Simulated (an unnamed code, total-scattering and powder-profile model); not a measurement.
**Cell from a noisy scan: Zn2GaNiSe4**

Simulated profile: kinematic lines, pseudo-Voigt shape with a Gaussian part from the instrument and a Lorentzian part 0.9λ/(D cos θ) + 4ε tan θ from the sample; no absorption or asymmetry.

Set-up: Cu Kα1+Kα2 X-rays, λ = 1.5406 Å (Kα1); 5° to 50° in steps of 0.01°; instrument width H² = U tan²θ + V tan θ + W with U = 0.0112, V = -0.0021, W = 0.00536 deg²; strongest peak 100000 counts, Poisson noise, background 0.5 % of it at low angle. The phase is pure Zn2GaNiSe4. A made-up structure: cell and coordinates come from a PBEsol relaxation of a made-up starting structure. Peaks picked from the smoothed scan:

```csv
2θ (°),height,FWHM (°)
6.714,1.9,0.129
27.097,28.8,0.155
27.912,100.0,0.164
34.048,1.0,0.184
39.906,1.9,0.192
41.705,1.2,0.200
45.501,33.0,0.211
46.547,35.6,0.219
47.487,2.4,0.195
```

Picked widths are read at half the prominence, so those of peaks with close neighbours or at the end of the range are artefacts. Each line has a Kα2 partner, which isn't picked apart here.

Q: What cell do the peaks give, and how far can it be trusted?

On hexagonal axes (1/d² = 4(h² + hk + k²)/(3a²) + l²/c²) the peaks free of neighbours at other d are 27.097° = 0 0 12, 27.912° = 104, 39.906° = 1 0 13, 45.501° = 1 0 16, 46.547° = 110, 47.487° = 0 1 17. Least squares on the picked positions gives a = 3.8989 Å, c = 39.4651 Å, r.m.s. 0.0044° in 2θ. The other picked peaks are weak, overlap or lie at the end of the range, and are left out of the fit. Where Kα1 and Kα2 aren't resolved the maximum lies above the Kα1 position, which biases the cell low.

The simulation used a = 3.8996 Å, c = 39.4749 Å in R3m, with crystallites of 100 nm; 16 lines above 0.2 % of the strongest lie in the range and 9 maxima were picked. The fitted edges miss the true ones by up to 0.0097 Å.

All indices obey -h+k+l=3n, so the lattice is rhombohedrally centred (R). The space group sets no further condition on zones or rows. Absences alone leave R3, R-3, R32, R3m and R-3m; intensities must choose among them.

The run (unnamed code, cell relaxation, PBEsol, spin-polarised, Zn2GaNiSe4, 8 atoms, k-mesh 8×8×8, cutoff 420 eV) took 8.9 min on 4 threads of Arm Neoverse V1, shared host.

[Logs are printed without paths, hosts, clocks, repeated set-up lines and the standing remarks that a program may print on its own settings, such as how far it seeks lower states.]

[A formula made up here can match a known compound.]
